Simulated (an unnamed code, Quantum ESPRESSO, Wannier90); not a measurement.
# Ballistic channels from Wannier functions: zigzag Zn chain, bond 2.60 Å, width 1.6 Å, part 6 of 6

Aim: a Wannier model and the conductance steps that follow from it, for this wire: zigzag Zn chain, bond 2.60 Å, width 1.6 Å.

Quantum ESPRESSO 7.5 and Wannier90 3.1.0; plane-wave DFT, PBE, PseudoDojo norm-conserving pseudopotentials; cross-check by the unnamed code with PAW datasets.

So far. Step 6 (Wannier functions and transport, with num_wann = 8): The frozen window can't hold more states than there are functions: narrow it or add projections. Step 9 (Localisation, bands and conductance): Bands and channels are those of the Wannier model: bands that were not projected, and all outside the frozen window, are missing or only approximate.

**13. Cross-check with the unnamed code**

As a check, the same structure is run in the unnamed code.

Level of this step: plane-wave DFT, PBE, unnamed-code PAW (unnamed code).

System of this step: zigzag Zn chain, bond 2.60 Å, width 1.6 Å, 2 periods. The cell holds 4 atoms: 4 Zn. Cell: a = 9.000 Å, b = 8.000 Å, c = 8.198 Å, α = 90.0°, β = 90.0°, γ = 90.0°. Vacuum lies along a and b. The structure's axis is c.

Contents of input.yaml:

```yaml
crystal:
  lattice:
    - [9.0, 0.0, 0.0]
    - [0.0, 8.0, 0.0]
    - [0.0, 0.0, 8.1975606128]
  atoms:
    - { symbol: Zn, position: [-0.0888888889, 0.0, 0.0] }
    - { symbol: Zn, position: [0.0888888889, 0.0, 0.25] }
    - { symbol: Zn, position: [-0.0888888889, 0.0, 0.5] }
    - { symbol: Zn, position: [0.0888888889, 0.0, 0.75] }
kpoints:
  mp_grid: { grid: [1, 1, 8] }
hamiltonian:
  xc: pbe
scf:
  occupations: { method: fermi_dirac, width: 0.05 }
  convergence: { dr2_threshold: 1.0e-08 }
output:
  transmission:
    leads: [[0, 0]]
    e_range: [-4.0, 2.0]
    de: 0.05
    kmesh: [1, 1]
    reduced_basis: true
```

The run is started by

```console
> dft run input.yaml --threads 4 --pin off --max-ram 12288MiB --backend cpu --events-out ev --progress --plain --runs-dir out
```

Numbers of over 12 decimals in the logs are rounded to 6 here.

Output:

```text
Engine: dft, x86_64-unknown-linux-gnu
Pseudopotentials: kind: paw
Pseudopotential: Zn, paw, valence charge 12, recommended cutoff 420 eV (normal), Zn.paw
Functional definition: PBE
  parameter kappa = 0.804
  parameter beta = 0.066725
  exchange = pbe_x(kappa = kappa, mu = beta*pi^2/3)
  correlation = pbe_c(beta = beta)
Crystal: 4 atoms, lattice volume = 590.224 Å³
Basis set: ecut = 420 eV, 11499 PW (Γ)
Bands: 29, of which v1, the nominal top of the filled ones, is band 24 counted from 1 (23 counted from 0)
Symmetry: 16 space group operations
Space group: Pmma (ITA 51), of the structure as read, at distance tolerance 8.4e-5 Å
k-points: 5 of 8
Non-local potential: Zn, projectors of the file, l = 0: 2, l = 1: 2, l = 2: 3, l = 3: 1
PAW form: soft (Blöchl's): semilocal exchange-correlation on the pseudo side does not see the compensation charge
PAW one-centre angular grid: Zn, 590 points (default); XC on 64 Gauss nodes
Initial density: superposition of atomic densities (neutral atoms: chi_scale 0, normalization atom), corrected by the library's trained network
Initial wavefunctions: pseudopotential atomic-orbital guess
Functional: x = pbe(κ = 0.804, μ = 0.219515), c = pbe(β = 0.066725)
SCF iter   1: F=—  HF=-13272.055862 eV  |F-HF|=—  |Δ(HF+E_count)|=         —  Δρ=6.73e-4  dr2=7.28e-3  ethr=1.77e-3  ⟨swp⟩=12.4  Hψ=787  notcnv=0
preconditioner: auto → Resta (q_TF=auto, 1.796 Å⁻¹)  ε∞=2.8  [insulator: Δε(μ)=1.531 eV  Ē_g=7.918 eV  σ=0.050 eV  W_gap=1.00  n_scr=64 (ndim 8)  ℏωp=10.6 eV  f_vac=0.698  D(μ)=0.00/eV (n_scr^D=0)  ε∞_Penn≈2.8  vacuum switching on, ρ_ref=4.5e-3 e/Å³]
SCF iter   2: F=—  HF=-13272.056285 eV  |F-HF|=—  |Δ(HF+E_count)|=   4.23e-4  Δρ=4.09e-4  dr2=1.55e-3  ethr=1.52e-5  ⟨swp⟩=2.0  Hψ=328  notcnv=0
SCF iter   3: F=—  HF=-13272.057072 eV  |F-HF|=—  |Δ(HF+E_count)|=   7.87e-4  Δρ=2.97e-4  dr2=5.31e-4  ethr=3.23e-6  ⟨swp⟩=2.0  Hψ=288  notcnv=0
SCF iter   4: F=—  HF=-13272.056926 eV  |F-HF|=—  |Δ(HF+E_count)|=   1.45e-4  Δρ=8.42e-5  dr2=4.28e-5  ethr=1.11e-6  ⟨swp⟩=2.0  Hψ=265  notcnv=0
SCF iter   5: F=—  HF=-13272.056961 eV  |F-HF|=—  |Δ(HF+E_count)|=   3.45e-5  Δρ=1.69e-5  dr2=1.38e-6  ethr=8.91e-8  ⟨swp⟩=3.0  Hψ=265  notcnv=0
SCF iter   6: F=—  HF=-13272.056980 eV  |F-HF|=—  |Δ(HF+E_count)|=   1.91e-5  Δρ=3.51e-6  dr2=3.65e-8  ethr=2.87e-9  ⟨swp⟩=2.0  Hψ=265  notcnv=0
SCF iter   7: F=-13272.056980 eV  HF=-13272.056980 eV  |F-HF|=9.42e-10  |Δ(HF+E_count)|=   1.67e-8  Δρ=8.61e-7  dr2=2.90e-9  ethr=2.08e-11  ⟨swp⟩=5.2  Hψ=472  notcnv=0
SCF 1 converged in 7 iterations: F = -13272.056980 eV  dr2 = 2.90e-9
  greatest PAW one-centre occupation: 0.985 electrons in one spin orbital (limit 2), on the Zn atom at site 3 (counted from 0), in its partial waves of l = 2
transmission: 11 of 66 steps passed
transmission: 22 of 66 steps passed
[...]
transmission: 66 of 66 steps passed
SCF converged after 7 iterations
Free energy (F): -13272.056980 eV
Harris-Foulkes:  -13272.056980 eV  (|F-HF|=9.42e-10)
Internal energy: -13272.056979 eV  (E = F + TS)
E sigma→0 (E₀):  -13272.056980 eV
Entropy (-TS):   -0.000000 eV (-0.000 meV/atom)
Fermi energy:    -2.065399 eV
--- Per-component energies (eV) ---
  E_band       = -399.056328
  E_kinetic    = 517.791239
  E_local      = -13539.011211  (includes V_loc(G=0)·N_el)
  E_nonlocal   = 2445.757116
  E_hartree    = 5971.540799
  E_xc         = -542.540885
  E_vxc        = -197.749739  (∫ρ·V_xc dr)
  E_paw        = -7300.065591  (= ΣΔE_a)
  E_vpaw       = -1568.919555  (= ΣTr[D̂ρ^β])
  E_aug_tail   = -0.001450  (compensation charges beyond the density's cutoff)
  E_ewald      = -825.526995
  E_smearing   = -0.000000  (= −TS)
  E_closure    = -0.000000  (closes the sum)
  Σ components = -13272.056980   (vs F -13272.056980, Δ=0.00e0)
--- Band table (eV; the first three rows and the last of 5) ---
  k-point 0: bands = [... 20 lower, -7.1030, -4.9230, -4.9230, -2.9375, -1.2558, -0.4404, -0.4404, 0.0479, ... 1 higher]
  k-point 1: bands = [... 20 lower, -7.0705, -5.4333, -4.3621, -2.9190, -1.2194, -0.8471, 0.0006, 0.0783, ... 1 higher]
  k-point 2: bands = [... 20 lower, -6.9720, -5.8810, -3.7784, -2.8721, -1.1645, -1.1106, 0.0071, 0.1362, ... 1 higher]
  k-point 4: bands = [... 20 lower, -6.5686, -6.5686, -2.9109, -2.9109, -1.1397, -1.1397, -0.6820, -0.6820, ... 1 higher]
--- Transmission ---
  basis      : 629 plane waves across, 11 finite elements along
  points     : 1, standing for a mesh of 1 x 1
  energies   : 121 from -4.000000 to 2.000000 eV about the Fermi level, 0.050000 eV apart; the leads are filled to 0.000000 eV, and channels, transmission and decay are at 0.000000 eV
  crystal 0  : Zn4, at the sites [0, 0], period 8.1976 Å: whole cells are its period
    offset         : up to 0.0000 Å between an atom of the period and one for which it stands
    channels       : 0.000000e0 a spin
    conductance    : none, the energies end too early or step too widely for 300 K: set another output.transmission.e_range or a lower de, or, where they end at an eighth of basis.ecutwfc, a higher one
    slowest decay  : 0.1662 /Å at (0.0000, 0.0000)
```

The job ended after 32 s (4 threads of Intel Xeon Platinum 8488C (Sapphire Rapids), shared host; peak memory 0.96 GiB).

Read from the output:

| Property | Result |
| --- | --- |
| free energy | -13272.0570 eV |
| Fermi energy | -2.065 eV |
| symmetry operations | 16 |
| lead channels at the Fermi level, one spin | 0 |

Per spin. Open channels against energy, zero at the Fermi level:

| energy (eV) | open channels |
| --- | --- |
| -4.000 | 1 |
| -3.800 | 1 |
| -3.600 | 1 |
| -3.400 | 1 |
| -3.200 | 1 |
| -3.000 | 1 |
| -2.800 | 1 |
| -2.600 | 1 |
| -2.400 | 1 |
| -2.200 | 1 |
| -2.000 | 1 |
| -1.800 | 1 |
| -1.600 | 1 |
| -1.400 | 1 |
| -1.200 | 1 |
| -1.000 | 1 |
| -0.800 | 2 |
| -0.600 | 0 |
| -0.400 | 0 |
| -0.200 | 0 |
| 0.000 | 0 |
| 0.200 | 0 |
| 0.400 | 0 |
| 0.600 | 0 |
| 0.800 | 2 |
| 1.000 | 3 |
| 1.200 | 3 |
| 1.400 | 3 |
| 1.600 | 3 |
| 1.800 | 3 |
| 2.000 | 3 |

**14. Outcome**

```yaml
open_channels_at_the_fermi_level_per_spin: 0
gap_in_the_conductance_to_one_step_of_the_energy_grid: 1.52 eV
total_spread: 18.6 Å²
gauge_invariant_spread: 15.8 Å²
largest_band_misfit_in_the_frozen_window: 0.0708 eV
channels_at_the_fermi_level_by_dft: 0
```

The wire has no channel at the Fermi level: its conductance has a gap of 1.52 eV. Between -4 and 1.5 eV the channel count from Wannier functions equals that from the unnamed code's layer matching at 99 % of the energies; outside the frozen window the Wannier bands are not held to the plane-wave ones. The interpolated bands miss plane-wave levels by up to 0.07 eV between mesh points, so steps of the conductance can sit that far off. The wire is perfect, so the conductance only counts bands: each channel, with its partner of the other spin, carries G₀ = 2e²/h. It was run without spin polarisation, which was not tested. It is as built, with forces up to 0.3 eV/Å; relaxing the bonds would move the band edges. A file of the PseudoDojo norm-conserving set has a known flaw or wants a higher cutoff, so those values deserve less trust.

[Logs are printed without paths, hosts, clocks, repeated set-up lines and the standing remarks that a program may print on its own settings, such as how far it seeks lower states.]

[Hosts, paths, dates, database ids (printed as entryN), source tags and the programs' standing remarks are cut or masked in the printed files.]

[Maps of the electrostatic potential energy from the unnamed code leave out the sawtooth potential of an applied field or a dipole correction, so their vacuum need not be flat; planar profiles and work functions include it.]
